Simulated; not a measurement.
```
Stack of 1T-SnSe2 under alpha-Al2Se3 ferroelectric layer, upper layer turned by 
1.0
     3.76995    0.00000    0.00000
    -1.88498    3.26488    0.00000
     0.00000    0.00000   31.23140
Se Sn Al
5 1 2
Direct
  0.66667 0.33333 0.28817
  0.33333 0.66667 0.39183
  0.33333 0.66667 0.51245
  0.00000 0.00000 0.62258
  0.33333 0.66667 0.71183
  0.00000 0.00000 0.33993
  0.00000 0.00000 0.54835
  0.66667 0.33333 0.67248
# method: plane-wave DFT, PBE-D3(BJ), built-in PAW (and 1 further level or step)
# program: unnamed code
# settings of one run: cutoff 420 eV, 12×12×1 k-mesh, smearing width 0.02585 eV, 2 layers, PAW set soft 2
# cost: 4 runs, 14 min in all on 4 threads of Arm Neoverse N1, shared host (the runs of this entry)
# notes: The program’s warnings: stability check not made and xc potential rough in thin density. Semilocal functionals give gaps that are too small, and excitons are not included. Spin-orbit coupling is left out, which matters for the bands of elements this heavy.
# gap without field: 0.0562 eV
# ionisation energy, upper face: 6.48 eV
# electron affinity, upper face: 6.42 eV
# step between the vacuum levels: 1.28 eV
# equivalent conductor thickness, atoms held: 15.1 Å
```

[Logs are printed without paths, hosts, clocks, repeated set-up lines and the standing remarks that a program may print on its own settings, such as how far it seeks lower states.]

[Hosts, paths, dates, database ids (printed as entryN), source tags and the programs' standing remarks are cut or masked in the printed files.]

[Maps of the electrostatic potential energy from the program leave out the sawtooth potential of an applied field or a dipole correction, so their vacuum need not be flat; planar profiles and work functions include it.]
